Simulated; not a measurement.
# Amorphous Si (132 atoms): cost and accuracy of settings, part 3 of 3

One fixed geometry of amorphous Si (132 atoms) is solved on a ladder of settings. A setting counts as converged where the r.m.s. difference of forces stays under 1 % of the r.m.s. force.

Kohn-Sham DFT, PBE, PAW (set soft_2), plane waves.

The cell: 132 Si. The quench rate of 20 K/ps far exceeds what a furnace or splat quench reaches. The starting topology of bonds comes from the classical model. Only the Γ point is sampled in the main run, in a cell whose shortest periodic width is 14 Å.

So far. Step 10 (Cutoff 600 eV): Forces differ from the reference by 0.068 meV/Å r.m.s., 0.014 % of their size, well within a tolerance of 1 %; the energy by -0.23 meV/atom. It took 91 s and 10 cycles; the reference's time can't be set against it, since the two runs asked for unlike analyses. Step 11 (Another setting: crystal.symmetry.detect = false): Forces differ from the reference by 0 meV/Å r.m.s., 1.0e-4 % of their size.

**13. The reference in detail**

The comparisons rest on this run, so its electronic structure is set out here.

Neighbours are counted within 2.93 Å (Si-Si).

Length of the force by element and coordination:

| element | coordination | atoms | mean length of the force (eV/Å) | spread | least | most |
| --- | --- | --- | --- | --- | --- | --- |
| Si | all | 132 | 0.754 | 0.344 | 0.105 | 2.21 |
| Si | 4 | 114 | 0.761 | 0.354 | 0.105 | 2.21 |
| Si | 5 | 18 | 0.710 | 0.275 | 0.219 | 1.23 |

The mean of these charges, 0.046 e, is only the charge that the projection spills.

Löwdin charges by element and coordination (they lack the spilled electrons, 0.046 e an atom on average):

| element | coordination | atoms | mean charge (e) | spread | least | most |
| --- | --- | --- | --- | --- | --- | --- |
| Si | all | 132 | 0.046 | 0.0247 | -0.0271 | 0.128 |
| Si | 4 | 114 | 0.0466 | 0.0231 | -0.0122 | 0.128 |
| Si | 5 | 18 | 0.0421 | 0.0327 | -0.0271 | 0.0934 |

States in the cell by windows of 1 eV, zero at the Fermi level; the larger projections on atomic orbitals stand beside the total:

| from (eV) | to (eV) | total | Si p | Si s |
| --- | --- | --- | --- | --- |
| -13 | -12 | 2.0 | 0.1 | 1.9 |
| -12 | -11 | 25.7 | 6.7 | 18.9 |
| -11 | -10 | 27.6 | 8.4 | 19.0 |
| -10 | -9 | 44.3 | 15.1 | 28.9 |
| -9 | -8 | 37.4 | 14.4 | 22.8 |
| -8 | -7 | 27.9 | 12.6 | 15.1 |
| -7 | -6 | 37.8 | 19.8 | 17.8 |
| -6 | -5 | 38.1 | 24.3 | 13.5 |
| -5 | -4 | 47.5 | 39.2 | 7.9 |
| -4 | -3 | 67.3 | 60.3 | 6.3 |
| -3 | -2 | 77.5 | 71.4 | 5.1 |
| -2 | -1 | 64.5 | 59.6 | 3.6 |
| -1 | 0 | 29.3 | 25.4 | 3.0 |
| 0 | 1 | 35.6 | 23.9 | 8.7 |
| 1 | 2 | 65.9 | 41.9 | 15.4 |
| 2 | 3 | 86.7 | 55.3 | 15.1 |

The curve was stored every 0.100 eV, coarse against its broadening of 0.08 eV, so these counts are rough.

The levels nearest the highest filled one (over half full), pooled over k-points and spins:

| level less the highest filled one (eV) | occupation |
| --- | --- |
| -0.502 | 2 |
| -0.394 | 2 |
| -0.242 | 2 |
| -0.183 | 2 |
| -0.0992 | 2 |
| 0 | 1.97 |
| 0.0747 | 0.035 |
| 0.113 | 0 |
| 0.174 | 0 |
| 0.218 | 0 |
| 0.261 | 0 |
| 0.429 | 0 |

Electrostatic potential energy in the ac plane at fractional y = 0.132, with atoms of Si within 0.2 Å of it. With pseudopotentials it is smooth inside the atoms' cores, unlike the true potential.

Values in eV, 13 rows by 16 columns, each cell a mean:
```
  7   6   5 -24 -27   4   3   7   9   9   4  -5   5   7   5   3
 10   9   7  -7  -8   7   9   8   8   9   0 -16  -1 -27 -15   8
  9   6   4   8   9   9   9   6   4   8   8   8   4 -22 -12   8
  6 -24 -34   3   8   7   6 -16 -36   0   9   9   3 -20  -4   8
-16  -7 -10  -5 -14   4   7  -2 -13   4   9   9   2 -27  -8 -13
-26   5   8 -17 -34   2   9   5 -22 -10   8  10   9   8   6 -22
  7   9   5  -4   3   8   8   5  -8  -2   8  10  10   9   9   7
  8   4   0 -14   3   5   2  -1   5   6   8  10   9   5   4   8
  5  -9  -1   7   8   4   4   5 -15 -30   2  10   9   6   5   8
-15  -2   7   9   7   6   9   8  -9 -22   4   9  10   9   8   3
-38 -11  -6 -11   3   4   8   9   8   7   8   7   7   9   8  -4
  1   5 -23 -34   3   8   4   6   9   9   3  -4   5   9   3  -8
 -5   6   5   2   5   7   2   5   9   9   5  -1   7   8  -8 -40
```
Columns run along a (14.0 Å; values clipped at the 3rd and 97th percentile), rows up along c (14.0 Å). Atoms in or near the plane, at fractional coordinates: Si at (0.19, 0.13), Si at (0.26, 0.59), Si at (0.00, 0.60), Si at (0.03, 0.20), Si at (0.57, 0.31), Si at (0.51, 0.71), Si at (0.13, 0.71), Si at (0.86, 0.84).

Valence density in the ac plane at fractional y = 0.132, with atoms of Si within 0.2 Å of it. It is the smooth field of the valence electrons, not physical close to the nuclei.

Ten even steps from '0' (0.02 e/Å³) to '9' (0.55 e/Å³), each cell a mean:
```
433333466556544443210000124442111124554
111122465336532222100000246655433333321
000011245666321011110001357767776555310
000011122332100001121111235555784135420
001223211111000001233211112212366665310
012456531000000123566542110001258985200
125532453111112245633553100001357775311
468854786433333345644653100012564357644
589866788667753223479852100012466578885
156422356325642101358763100001223335662
553111247755421001355555310000000011355
431001257874210012356786310000000000124
110012467753111223445554210000000111111
011235776553334666443333210000013554210
123568876443357997555554310000025896311
135666542212235655567655531000013564211
356754210001122222246313531000001222111
578742110112221100125555521000000011224
435753222334321100012444211011000012356
535776556765322100011221111233211111357
765567524764222221111111124676321112346
643346544542112444211001136886321123567
643224565421124676410000135664211135534
654323345443235786310000123442100136655
```
Columns run along a (14.0 Å), rows up along c (14.0 Å). Atoms in or near the plane, at fractional coordinates: Si at (0.19, 0.13), Si at (0.26, 0.59), Si at (0.00, 0.60), Si at (0.03, 0.20), Si at (0.57, 0.31), Si at (0.51, 0.71), Si at (0.13, 0.71), Si at (0.86, 0.84).

Löwdin charges run from -0.03 to +0.13 e, about a mean that is the spilled charge alone. Within 0.4 eV of the Fermi level the largest share is Si p (80 % of the projected weight).

**14. Structure statistics**

Bonds and neighbours are counted at the geometry of the runs.

Density 2.26 g/cm³, 20.64 Å³ an atom.

Pair distribution function in bins of 0.2 Å:

| r (Å) | total |
| --- | --- |
| 2.20 | 0.41 |
| 2.40 | 4.98 |
| 2.60 | 0.42 |
| 2.80 | 0.08 |
| 3.00 | 0.07 |
| 3.20 | 0.25 |
| 3.40 | 0.72 |
| 3.60 | 1.23 |
| 3.80 | 2.11 |
| 4.00 | 1.90 |
| 4.20 | 1.00 |
| 4.40 | 0.91 |
| 4.60 | 0.77 |
| 4.80 | 0.78 |
| 5.00 | 0.77 |
| 5.20 | 0.81 |
| 5.40 | 0.96 |
| 5.60 | 1.12 |
| 5.80 | 1.11 |
| 6.00 | 1.23 |
| 6.20 | 0.97 |
| 6.40 | 0.74 |
| 6.60 | 0.89 |
| 6.80 | 0.94 |

Bonds by pair of elements; cutoffs follow the first minimum of g(r), held within bounds set by covalent radii, and pairs that aren't listed don't count as bonded:

| pair A-B | cutoff (Å) | bonds | mean length (Å) | spread (Å) | shortest (Å) | B about A | A about B |
| --- | --- | --- | --- | --- | --- | --- | --- |
| Si-Si | 2.93 | 273 | 2.40 | 0.089 | 2.23 | 4.14 | 4.14 |

How many atoms have how many bonded neighbours:

| element | mean | 4 | 5 |
| --- | --- | --- | --- |
| Si | 4.14 | 114 | 18 |

Bond angles (no mean is given where the spread exceeds 20°):

| angle | count | mean (°) | spread (°) |
| --- | --- | --- | --- |
| Si-Si-Si | 864 | 108 | 15.1 |

Bond length by coordination (bonds to H left out):

| element | coordination | atoms | mean bond length (Å) |
| --- | --- | --- | --- |
| Si | 4 | 114 | 2.39 |
| Si | 5 | 18 | 2.48 |

Rings of the network by King's shortest-path rule, up to 12 atoms, one path for each pair of neighbours; H, halogens, alkali and alkaline-earth atoms are left out, and the last column divides by all other atoms, bonded or not:

| ring size (atoms) | rings | per network atom |
| --- | --- | --- |
| 3 | 5 | 0.038 |
| 4 | 9 | 0.068 |
| 5 | 79 | 0.598 |
| 6 | 129 | 0.977 |
| 7 | 48 | 0.364 |
| 8 | 6 | 0.045 |

The first peak of g(r) lies near 2.4 Å. By these cutoffs 86 % of Si atoms have 4 bonded neighbours. The Si-Si-Si angle averages 108° with a spread of 15°. Bonds at Si atoms with 4 neighbours average 2.39 Å, against 2.48 Å at those with 5. Rings of 6 atoms are the most common (47 % of those counted); sizes run from 3 to 8.

Local excerpt of 8 atoms (numbers count through the whole input) about Si2, which has 5 bonded neighbours where the commonest count for Si is 4; x, y, z are measured from there.

| atom | x | y | z | distance (Å) | bonds | Löwdin charge (e) | Fx | Fy | Fz (eV/Å) |
| --- | --- | --- | --- | --- | --- | --- | --- | --- | --- |
| Si2 | 0.00 | 0.00 | 0.00 | 0.00 | 5 | 0.03 | 0.49 | -0.20 | -0.46 |
| Si123 | 0.33 | 1.91 | -1.40 | 2.39 | 4 | 0.05 | -0.22 | 0.43 | 0.04 |
| Si68 | -0.06 | -2.02 | -1.30 | 2.40 | 4 | 0.02 | -0.01 | 0.29 | -0.28 |
| Si102 | -2.38 | -0.24 | 0.56 | 2.45 | 4 | 0.01 | -0.03 | -0.42 | 0.50 |
| Si81 | 2.43 | 0.17 | 0.42 | 2.47 | 4 | 0.05 | -0.29 | -0.17 | -0.57 |
| Si89 | -0.05 | 0.61 | 2.44 | 2.51 | 5 | 0.07 | 0.70 | 0.56 | -0.24 |
| Si17 | 2.01 | 2.10 | 1.77 | 3.40 | 5 | 0.08 | -0.12 | -0.03 | 0.18 |
| Si23 | -0.59 | -3.53 | 0.46 | 3.61 | 4 | 0.06 | -0.02 | -0.32 | -0.83 |

The column of bonds counts only the pairs Si-Si within 2.93 Å; other neighbours, such as metal atoms beside each other in a compound, aren't counted, and periodic images can show an atom twice.

**15. Results**

```
free energy per atom                             : -635.5514 eV/atom
pressure                                         : -0.4468 GPa
r.m.s. force component                           : 0.4785 eV/Å
spacing of highest filled and lowest empty level : 0.0747 eV
wall time of the 10 DFT runs                     : 34 min
```

Tightening the reference moves its forces by 0.014 % with a cutoff of 600 eV and 14 % with the k-mesh 2×2×2, so it isn't converged in k-sampling. Of the other numerical variants, crystal.symmetry.detect = false (1.0e-4 %), support functions high (0.019 %) and support functions low (0.072 %) stay within 1 % of the reference. Among the changes of functional, dispersion, potentials or spin set against this reference, functional r2SCAN (500 eV) moves the forces most, by 66 meV/Å r.m.s. (14 %). At 132 atoms the fastest of the runs at a preset level, support functions low, takes roughly 2.0 times the time of plane waves (whose run also made extra analyses, so the like-for-like ratio is larger), in 10 SCF cycles against 10. Differences between support functions and plane waves include what basis error the plane-wave run still has.

The highest filled and lowest empty levels lie only 0.075 eV apart (at Γ alone), which on so few k-points needn't be a gap. With the cutoffs above, 86 % of Si atoms have 4 bonded neighbours.

Caveats: The force components of 0.48 eV/Å r.m.s. reflect the temperature of the frame as well as the gap between the generating potential and DFT. The pressure of a single frame lacks the kinetic term.

Against the measurements quoted at the start:

| quantity | measured | this cell | difference | method of the measurement |
| --- | --- | --- | --- | --- |
| number of Si about Si | 3.9 | 4.14 | +6.1 % | X-ray diffraction |

The cell differs from the measured neighbour counts by up to 6.1 %. The network comes from the model that made the cell; DFT did not move the atoms, so distances and counts test that model. Our coordination numbers hang on a cutoff, and experiments count neighbours in their own ways.

Measured cost of this study's runs, whether or not they are used above (SCF and DOS, Si, 132 atoms), all on 4 threads of Arm Neoverse V1, shared host:

| level | k-mesh | cutoff | runs | wall time |
| --- | --- | --- | --- | --- |
| PBE | 1×1×1 | 420 eV | 2 | 54 to 58 s each |
| PBE | 1×1×1 | 390 eV | 1 | 60 s |
| r2SCAN | 1×1×1 | 500 eV | 1 | 2.5 min |
| PBE, high-accuracy support functions | 1×1×1 | 420 eV | 1 | 7.4 min |
| – | 1×1×1 | 420 eV | 1 | 74 s |
| PBE | 2×2×2 | 420 eV | 1 | 15 min |
| PBE | 1×1×1 | 500 eV | 1 | 71 s |
| PBE, low-accuracy support functions | 1×1×1 | 420 eV | 1 | 1.9 min |
| PBE | 1×1×1 | 600 eV | 1 | 91 s |

[Logs are printed without paths, hosts, clocks, repeated set-up lines and the standing remarks that a program may print on its own settings, such as how far it seeks lower states.]

[Hosts, paths, dates, database ids (printed as entryN), source tags and the programs' standing remarks are cut or masked in the printed files.]
